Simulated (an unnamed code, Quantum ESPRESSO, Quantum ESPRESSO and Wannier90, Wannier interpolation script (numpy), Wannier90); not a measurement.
**Spin Hall response of 1T TiS2 monolayer**

How well does 1T TiS2 monolayer turn a charge current into a spin current?

Program: Quantum ESPRESSO and Wannier90. Level of theory: PBE, plane waves, spinors with spin–orbit coupling; Wannier interpolation. Results are calculated unless marked as measured.

## 1. Starting point

The cell holds 3 atoms: 1 Ti and 2 S. Cell: a = 3.636 Å, b = 3.636 Å, c = 16.060 Å, α = 90.0°, β = 90.0°, γ = 120.0°. own sheet built from covalent radii, 13 A of vacuum; start for a relaxation. Vacuum lies along c.

 

## 2. Coarse relaxation

The built sheet is only a guess, so atoms and in-plane cell are relaxed first, cheaply: no spin–orbit coupling and a coarse mesh. The height of the cell is held.

The input, input.yaml:

```yaml
crystal:
  lattice:
    - [3.6358, 0.0, 0.0]
    - [-1.8179, 3.148695, 0.0]
    - [0.0, 0.0, 16.06]
  atoms:
    - { symbol: Ti, position: [0.0, 0.0, 0.5] }
    - { symbol: S, position: [0.33333333, 0.66666667, 0.59520997] }
    - { symbol: S, position: [0.66666667, 0.33333333, 0.40479003] }
kpoints:
  mp_grid: { grid: [5, 5, 1] }
scf:
  occupations: { method: fermi_dirac, width: 0.05 }
  max_iter: 100
hamiltonian:
  xc: pbe
relax:
  adjacent_minimum: "off"
  f_tol: 0.05
  max_steps: 40
  cell: { fix: [c, alpha, beta] }
```

On the command line:

```bash
> dft run input.yaml --threads 4 --pin off --max-ram 10240MiB --backend cpu --events-out ev --progress --plain --runs-dir out
```

Numbers of over 12 decimals in the logs are rounded to 6 here.

The program printed:

```text
Engine: dft, x86_64-unknown-linux-gnu
Pseudopotentials: kind: paw
Pseudopotential: Ti, paw, valence charge 12, recommended cutoff 420 eV (normal), Ti.paw
Pseudopotential: S, paw, valence charge 6, recommended cutoff 420 eV (normal), S.paw
Functional definition: PBE
  parameter kappa = 0.804
  parameter beta = 0.066725
  exchange = pbe_x(kappa = kappa, mu = beta*pi^2/3)
[...]
F+E_penalty+E_count = -4307.63784576 eV   max|allowed force component| = 8.235e-3 eV/Å   (the final SCF, on the basis selected at the relaxed cell)
  cell:  # Å, volume = 162.3482 Å³
    - [3.416533, 0.0, 0]
    - [-1.708266, 2.958804, 0]
    - [0, 0, 16.06]
  atoms:
    - { symbol: Ti, position: [0, 0, 0.5] }
    - { symbol: S, position: [0.333333, 0.666667, 0.588438] }
    - { symbol: S, position: [0.666667, 0.333333, 0.411562] }
[key lines of the parts left out:]
SCF converged after 6 iterations
Free energy (F): -4307.637846 eV
Fermi energy:    -0.959694 eV
P = ⅓ Tr σ = 0.0219 GPa (0.219 kbar)
```

Elapsed: 2.4 s, on 4 threads of Intel Xeon Platinum 8488C (Sapphire Rapids), shared host; peak memory 0.44 GiB; 7.1 s of CPU time.

The steps of the relaxation:

```tsv
step	energy less that of the first step (eV)	largest force component (eV/Å)	pressure (GPa)	volume (Å³)
1	0.0000	1.8031	-4.78	183.86
2	-0.4912	0.2024	-0.93	176.80
3	-0.5759	0.1275	-0.07	166.04
4	-0.5826	0.0184	-0.08	162.84
5	-0.5827	0.0080	0.02	162.35
6*	-0.5822	0.0082	0.02	162.35
```

Relaxation steps marked * repeat the geometry before them on a plane-wave basis chosen anew for their cell, so energy and pressure can jump there.

Forces are held to the 12 operations that the run works with; a distortion that breaks them can't arise in this run.

```tsv
cell as run	before	after	change
a (Å)	3.636	3.417	-6.0 %
b (Å)	3.636	3.417	-6.0 %
```

The atoms that moved most (Å, along periodic axes as changes of fractional coordinates times the final cell, across vacuum about the mean position):

```tsv
atom	dx	dy	dz	length
S3	0.000	0.000	0.109	0.109
S2	0.000	0.000	-0.109	0.109
```

The relaxed structure:

```
Ti S
1.0
     3.41653    0.00000    0.00000
    -1.70827    2.95880    0.00000
     0.00000    0.00000   16.06000
Ti S
1 2
Direct
  0.00000 0.00000 0.50000
  0.33333 0.66667 0.58844
  0.66667 0.33333 0.41156
```

## 3. Relaxation

A finer mesh and a tighter force limit finish the relaxation; a new start also renews the basis for the changed cell.

The input, input.yaml:

```yaml
crystal:
  lattice:
    - [3.4165328116, 0.0, 0.0]
    - [-1.7082664058, 2.9588042077, 0.0]
    - [0.0, 0.0, 16.06]
  atoms:
    - { symbol: Ti, position: [0.0, 0.0, 0.5] }
    - { symbol: S, position: [0.3333333333, 0.6666666667, 0.5884382378] }
    - { symbol: S, position: [0.6666666667, 0.3333333333, 0.4115617622] }
kpoints:
  mp_grid: { grid: [8, 8, 1] }
scf:
  occupations: { method: fermi_dirac, width: 0.05 }
  max_iter: 100
hamiltonian:
  xc: pbe
relax:
  adjacent_minimum: "off"
  f_tol: 0.01
  max_steps: 60
  cell: { fix: [c, alpha, beta] }
```

The program printed:

```text
[...]
Crystal: 3 atoms, lattice volume = 162.348 Å³
Basis set: ecut = 420 eV, 3185 PW (Γ), exchange–correlation on 48×48×216 points (8 copies of the dense FFT grid, shifted against one another)
Bands: 16, of which v1, the nominal top of the filled ones, is band 12 counted from 1 (11 counted from 0)
Symmetry: 12 space group operations
[...]
k-points: 10 of 64
[...]
-0.000000       0.000000      -0.018948
  P = ⅓ Tr σ = -0.0179 GPa (-0.179 kbar)
--- Relaxed structure (2 steps of the walk, 2 accepted, 1 SCFs on fresh bases) ---
[...]
cell:  # Å, volume = 161.9064 Å³
    - [3.411882, 0.0, 0]
    - [-1.705941, 2.954776, 0]
    - [0, 0, 16.06]
  atoms:
    - { symbol: Ti, position: [0, 0, 0.500000] }
    - { symbol: S, position: [0.333333, 0.666667, 0.588570] }
    - { symbol: S, position: [0.666667, 0.333333, 0.411430] }
[key lines of the parts left out:]
SCF converged after 6 iterations
Free energy (F): -4307.688688 eV
Fermi energy:    -0.960946 eV
```

Run time: 1.5 s. Hardware: 4 threads; peak memory 0.46 GiB; 4.5 s of CPU time.

Relaxation path:

```tsv
step	energy less that of the first step (eV)	largest force component (eV/Å)	pressure (GPa)	volume (Å³)
1	0.0000	0.0069	-0.06	162.35
2	-0.0001	0.0068	-0.02	161.91
3*	-0.0001	0.0068	-0.02	161.91
```

Relaxation steps marked * repeat the geometry before them on a plane-wave basis chosen anew for their cell, so energy and pressure can jump there.

The run keeps the 12 symmetry operations that it works with, so distortions that break them were not tested.

```tsv
cell as run	before	after	change
a (Å)	3.417	3.412	-0.1 %
b (Å)	3.417	3.412	-0.1 %
```

Final coordinates:

```xyz
3
Lattice="3.4119 0.0000 0.0000 -1.7059 2.9548 0.0000 0.0000 0.0000 16.0600" Properties=species:S:1:pos:R:3
Ti    0.0000    0.0000    8.0300
S     0.0000    1.9699    9.4524
S     1.7059    0.9849    6.6076
```

The relaxations use PAW potentials, the runs below norm-conserving ones.

## 4. The state with spin–orbit coupling

Without spin–orbit coupling the spin Hall conductivity of a non-magnetic crystal vanishes, so the run uses two-component states. It also sets the energy scale for the windows of the Wannier step.

The input, scf.in:

```
&control
  calculation = 'scf', prefix = 'w', outdir = './tmp', pseudo_dir = './pseudo'
/
&system
  ibrav = 0, nat = 3, ntyp = 2
  ecutwfc = 71
  occupations = 'smearing', smearing = 'fd', degauss = 0.003675
  nbnd = 39
  noncolin = .true., lspinorb = .true.
/
&electrons
  conv_thr = 1e-09, mixing_beta = 0.4, mixing_mode = 'plain', electron_maxstep = 100
/
CELL_PARAMETERS angstrom
 3.41188167 0.00000000 -0.00000000
 -1.70594084 2.95477620 0.00000000
 -0.00000000 0.00000000 16.06000000
ATOMIC_SPECIES
 Ti 1.0 Ti.upf
 S 1.0 S.upf
ATOMIC_POSITIONS crystal
 Ti -0.00000000 -0.00000000 0.50000000
 S 0.33333333 0.66666667 0.58857006
 S 0.66666667 0.33333333 0.41142994
K_POINTS automatic
 7 7 1 0 0 0
```

On the command line:

```bash
> OMP_NUM_THREADS=1 mpirun -n 4 pw.x -nk 4 -in scf.in > scf.out
```

The program printed:

```text
[excerpt: banner, timings and solver notes left out]
Program PWSCF v.7.5 starts
     bravais-lattice index     =            0
     lattice parameter (alat)  =       6.4475  a.u.
     unit-cell volume          =    1092.5987 (a.u.)^3
     number of atoms/cell      =            3
     number of atomic types    =            2
     number of electrons       =        24.00
     number of Kohn-Sham states=           39
     kinetic-energy cutoff     =      71.0000  Ry
     charge density cutoff     =     284.0000  Ry
     scf convergence threshold =      1.0E-09
     mixing beta               =       0.4000
     number of iterations used =            8  plain     mixing
     Exchange-correlation= PBE
                           (   1   4   3   4   0   0   0)
     Non magnetic calculation with spin-orbit
     celldm(1)=   6.447522  celldm(2)=   0.000000  celldm(3)=   0.000000
     celldm(4)=   0.000000  celldm(5)=   0.000000  celldm(6)=   0.000000
     crystal axes: (cart. coord. in units of alat)
               a(1) = (   1.000000   0.000000  -0.000000 )
               a(2) = (  -0.500000   0.866025   0.000000 )
               a(3) = (  -0.000000   0.000000   4.707080 )
     reciprocal axes: (cart. coord. in units 2 pi/alat)
               b(1) = (  1.000000  0.577350  0.000000 )
               b(2) = ( -0.000000  1.154701 -0.000000 )
               b(3) = (  0.000000  0.000000  0.212446 )
     PseudoPot. # 1 for Ti read from file:
     ./pseudo/Ti.upf
     Pseudo is Norm-conserving + core correction, Zval = 12.0
     Generated using ONCVPSP code by D. R. Hamann
     PseudoPot. # 2 for S  read from file:
     ./pseudo/S.upf
     Pseudo is Norm-conserving + core correction, Zval =  6.0
     Generated using ONCVPSP code by D. R. Hamann
     atomic species   valence    mass     pseudopotential
     Ti               12.00     1.00000     Ti( 1.00)
     S                 6.00     1.00000     S ( 1.00)
     12 Sym. Ops., with inversion, found
   Cartesian axes
     site n.     atom                  positions (alat units)
         1        Ti     tau(   1) = (   0.0000000   0.0000000   2.3535400  )
         2        S      tau(   2) = (  -0.0000000   0.5773503   2.7704464  )
         3        S      tau(   3) = (   0.5000000   0.2886751   1.9366336  )
     number of k points=     8  Fermi-Dirac smearing, width (Ry)=  0.0037
                       cart. coord. in units 2pi/alat
        k(    1) = (   0.0000000   0.0000000   0.0000000), wk =   0.0204082
[... cut ...]
   -13.8527 -13.8527 -13.0837 -13.0837  -4.8246  -4.8246  -4.7808  -4.7808
    -3.9065  -3.9065  -3.3136  -3.3136  -2.6859  -2.6859  -1.9103  -1.9103
    -0.2035  -0.2035   0.2844   0.2844   0.8022   0.8022   2.0027   2.0027
     2.1761   2.1761   5.3039   5.3039   5.5901   5.5901   6.7428
          k = 0.1429 0.4124 0.0000 ( 11037 PWs)   bands (ev):
   -58.6480 -58.6480 -35.3425 -35.3425 -34.7067 -34.7067 -34.6611 -34.6611
   -13.2527 -13.2527 -12.9200 -12.9200  -5.3692  -5.3692  -4.9592  -4.9592
    -3.9703  -3.9703  -3.7375  -3.7375  -3.1619  -3.1619  -2.5185  -2.5185
    -0.2510  -0.2510   0.4865   0.4865   0.8217   0.8217   1.9624   1.9624
     2.7516   2.7516   5.9557   5.9557   6.5583   6.5584   7.0012
          k = 0.1429 0.5774 0.0000 ( 11014 PWs)   bands (ev):
   -58.6459 -58.6459 -35.3504 -35.3504 -34.7195 -34.7195 -34.6624 -34.6624
   -12.9599 -12.9599 -12.8199 -12.8199  -5.9355  -5.9355  -5.0239  -5.0239
    -3.8245  -3.8245  -3.7482  -3.7482  -3.1886  -3.1886  -2.9379  -2.9379
    -0.3362  -0.3362   0.5767   0.5767   0.8062   0.8062   2.2028   2.2028
     2.8926   2.8926   6.0351   6.0351   6.1056   6.1056   7.6728
          k = 0.2857 0.4949 0.0000 ( 10999 PWs)   bands (ev):
   -58.6454 -58.6454 -35.3512 -35.3512 -34.7168 -34.7168 -34.6700 -34.6700
   -12.8685 -12.8685 -12.8241 -12.8241  -5.3698  -5.3698  -5.1334  -5.1334
    -4.4788  -4.4788  -3.6941  -3.6941  -3.4650  -3.4650  -3.1033  -3.1033
     0.1274   0.1274   0.5752   0.5752   0.6895   0.6895   1.9644   1.9644
     2.6348   2.6348   6.6783   6.6783   6.8041   6.8041   7.3820
     the Fermi energy is    -0.9443 ev
!    total energy              =    -163.12846208 Ry
     estimated scf accuracy    <          7.8E-11 Ry
     smearing contrib. (-TS)   =      -0.00059782 Ry
     internal energy E=F+TS    =    -163.12786425 Ry
     The total energy is F=E-TS. E is the sum of the following terms:
     one-electron contribution =    -631.67753009 Ry
     hartree contribution      =     315.99422673 Ry
     xc contribution           =     -30.09748076 Ry
     ewald contribution        =     182.65291987 Ry
     convergence has been achieved in  12 iterations
     XML data file, charge density, pseudopotentials, collected wavefunctions
     Called by init_run:
     Called by electrons:
     Called by c_bands:
     Called by *egterg:
     Called by h_psi:
     General routines
     Parallel routines
=------------------------------------------------------------------------------=
   JOB DONE.
=------------------------------------------------------------------------------=
=------------------------------------------------------------------------------=
   JOB DONE.
=------------------------------------------------------------------------------=
```

Hardware: 4 MPI ranks.

Numbers from this step:

```
Fermi energy : -0.9443 eV
```

The run, held to time reversal, converged; its Fermi energy lies at -0.94 eV on this program's zero.

## 5. Reference path

A path that lies mostly off the mesh serves as the test of the interpolation.

The input, bands.in:

```
&control
  calculation = 'bands', prefix = 'w', outdir = './tmp', pseudo_dir = './pseudo', verbosity = 'low'
/
&system
  ibrav = 0, nat = 3, ntyp = 2
  ecutwfc = 71
  occupations = 'smearing', smearing = 'fd', degauss = 0.003675
  nbnd = 39
  noncolin = .true., lspinorb = .true.
/
&electrons
  conv_thr = 1e-09, mixing_beta = 0.4, mixing_mode = 'plain', electron_maxstep = 100, diago_full_acc = .true.
/
CELL_PARAMETERS angstrom
 3.41188167 0.00000000 -0.00000000
 -1.70594084 2.95477620 0.00000000
 -0.00000000 0.00000000 16.06000000
ATOMIC_SPECIES
 Ti 1.0 Ti.upf
 S 1.0 S.upf
ATOMIC_POSITIONS crystal
 Ti -0.00000000 -0.00000000 0.50000000
 S 0.33333333 0.66666667 0.58857006
 S 0.66666667 0.33333333 0.41142994
K_POINTS crystal_b
4
 0.00000000 0.00000000 0.00000000 10
 0.50000000 -0.00000000 -0.00000000 10
 0.33333333 0.33333333 0.00000000 10
 0.00000000 0.00000000 0.00000000 10
```

On the command line:

```bash
> OMP_NUM_THREADS=1 mpirun -n 4 pw.x -nk 4 -in bands.in > bands.out
```

The program printed:

```text
[excerpt: banner, timings and solver notes left out]
[banner, memory and clock lines left out]
     bravais-lattice index     =            0
     lattice parameter (alat)  =       6.4475  a.u.
     unit-cell volume          =    1092.5987 (a.u.)^3
     number of atoms/cell      =            3
     number of atomic types    =            2
     number of electrons       =        24.00
     number of Kohn-Sham states=           39
     kinetic-energy cutoff     =      71.0000  Ry
     charge density cutoff     =     284.0000  Ry
     Exchange-correlation= PBE
[...]
2.6162   2.6162   4.2853   4.2853   4.7037   4.7037   5.6530
          k = 0.0000 0.0000 0.0000 ( 11067 PWs)   bands (ev):
   -58.6584 -58.6584 -35.3053 -35.3053 -34.6621 -34.6621 -34.6279 -34.6279
   -14.4935 -14.4935 -13.2788 -13.2788  -5.5375  -5.5375  -3.7296  -3.7296
    -3.7047  -3.7047  -2.3761  -2.3761  -0.9862  -0.9862  -0.9122  -0.9122
    -0.5096  -0.5096  -0.5080  -0.5080   0.1225   0.1225   2.6391   2.6391
     2.6660   2.6660   4.2117   4.2117   4.6439   4.6439   5.4308
     XML data file, pseudopotentials, collected wavefunctions
```

## 6. Non-self-consistent run

This interface needs every point of a uniform mesh, without symmetry, and many empty states for the outer window.

The input, nscf.in:

```
&control
  calculation = 'nscf', prefix = 'w', outdir = './tmp', pseudo_dir = './pseudo', verbosity = 'low'
/
&system
  ibrav = 0, nat = 3, ntyp = 2
  ecutwfc = 71
  occupations = 'smearing', smearing = 'fd', degauss = 0.003675
  nbnd = 102
  noncolin = .true., lspinorb = .true.
  nosym = .true., noinv = .true.
/
&electrons
  conv_thr = 1e-09, mixing_beta = 0.4, mixing_mode = 'plain', electron_maxstep = 100, diago_full_acc = .true.
/
CELL_PARAMETERS angstrom
 3.41188167 0.00000000 -0.00000000
 -1.70594084 2.95477620 0.00000000
 -0.00000000 0.00000000 16.06000000
ATOMIC_SPECIES
 Ti 1.0 Ti.upf
 S 1.0 S.upf
ATOMIC_POSITIONS crystal
 Ti -0.00000000 -0.00000000 0.50000000
 S 0.33333333 0.66666667 0.58857006
 S 0.66666667 0.33333333 0.41142994
K_POINTS crystal
25
 0.0000000000 0.0000000000 0.0000000000 0.04000000
 0.0000000000 0.2000000000 0.0000000000 0.04000000
 0.0000000000 0.4000000000 0.0000000000 0.04000000
 ... (the rest of the uniform mesh)
```

On the command line:

```bash
> OMP_NUM_THREADS=1 mpirun -n 4 pw.x -nk 4 -in nscf.in > nscf.out
```

The program printed:

```text
[excerpt: banner, timings and solver notes left out]
[banner, memory and clock lines left out]
     bravais-lattice index     =            0
     lattice parameter (alat)  =       6.4475  a.u.
     unit-cell volume          =    1092.5987 (a.u.)^3
     number of atoms/cell      =            3
     number of atomic types    =            2
     number of electrons       =        24.00
     number of Kohn-Sham states=          102
     kinetic-energy cutoff     =      71.0000  Ry
     charge density cutoff     =     284.0000  Ry
[...]
13.7544  13.7544  13.9086  13.9086  14.1878  14.1878  14.5305  14.5305
    14.8413  14.8413  14.9372  14.9372  15.2817  15.2817  15.6375  15.6375
    16.8381  16.8381  17.0858  17.0858  18.0572  18.0572  18.4876  18.4876
    18.5791  18.5791  18.6479  18.6479  19.5724  19.5724  19.9644  19.9644
    20.1200  20.1200  21.3526  21.3526  21.6453  21.6453
     the Fermi energy is    -0.9254 ev
     (compare with:    -0.9443 eV, computed in scf)
     XML data file, pseudopotentials, collected wavefunctions
```

## 7. Overlaps, projections and spin matrices

Overlaps between neighbouring points give spreads and the position operator; the spin matrices serve the spin current.

The input, pw2wan.in:

```
&inputpp
  outdir = './tmp', prefix = 'w', seedname = 'w'
  write_mmn = .true., write_amn = .true., write_spn = .true., spn_formatted = .true.
/
```

On the command line:

```bash
> OMP_NUM_THREADS=1 mpirun -n 4 pw2wannier90.x -in pw2wan.in > pw2wannier90.out
```

The program printed:

```text
[excerpt: banner, timings and solver notes left out]
[banner, memory and clock lines left out]
     Reading nscf_save data
     ./tmp/w.save/
     IMPORTANT: XC functional enforced from input :
     Exchange-correlation= PBE
                           (   1   4   3   4   0   0   0)
     Any further DFT definition will be discarded
     Please, verify this is what you really want
     Reading collected, re-writing distributed wavefunctions
      Spin CASE ( non-collinear )
  Wannier mode is: standalone
  -----------------
  *** Reading nnkp
  -----------------
[...]
0.000000    0.000000    2.353540  2  1  1    1.000000
[... cut ...]
  *** Compute  A projections
  Number of local k points =       25
  AMN calculated
  ---------------
  *** Compute  M
  ---------------
  Number of local k points =       25
  MMN calculated
  ------------------
  *** Compute  Spin
  ------------------
  Number of local k points =       25
  SPIN calculated
  *** Orbital terms are not computed
  *** SHC terms are not computed
  ----------------
  *** Write bands
  ----------------
  *** Plot info is not printed
  *** Parity info is not printed
  ------------
  *** Stop pp
  ------------
     Internal routines:
     Internal routines:
```

(Part 1 of 2 ends here.)

[Logs and program files are shortened in this print: banners, set-up blocks, solver, clock and traceback lines can be left out without a mark of their own.]

[Logs are printed without paths, hosts, clocks, repeated set-up lines and the standing remarks that a program may print on its own settings, such as how far it seeks lower states.]

[Hosts, paths, dates, database ids (printed as entryN), source tags and the programs' standing remarks are cut or masked in the printed files.]

[Where a cell is said to come from a database of computed structures, the database is the Materials Project.]

[Lattice constants of own cells that a recipe calls measured were typed without a cited source.]
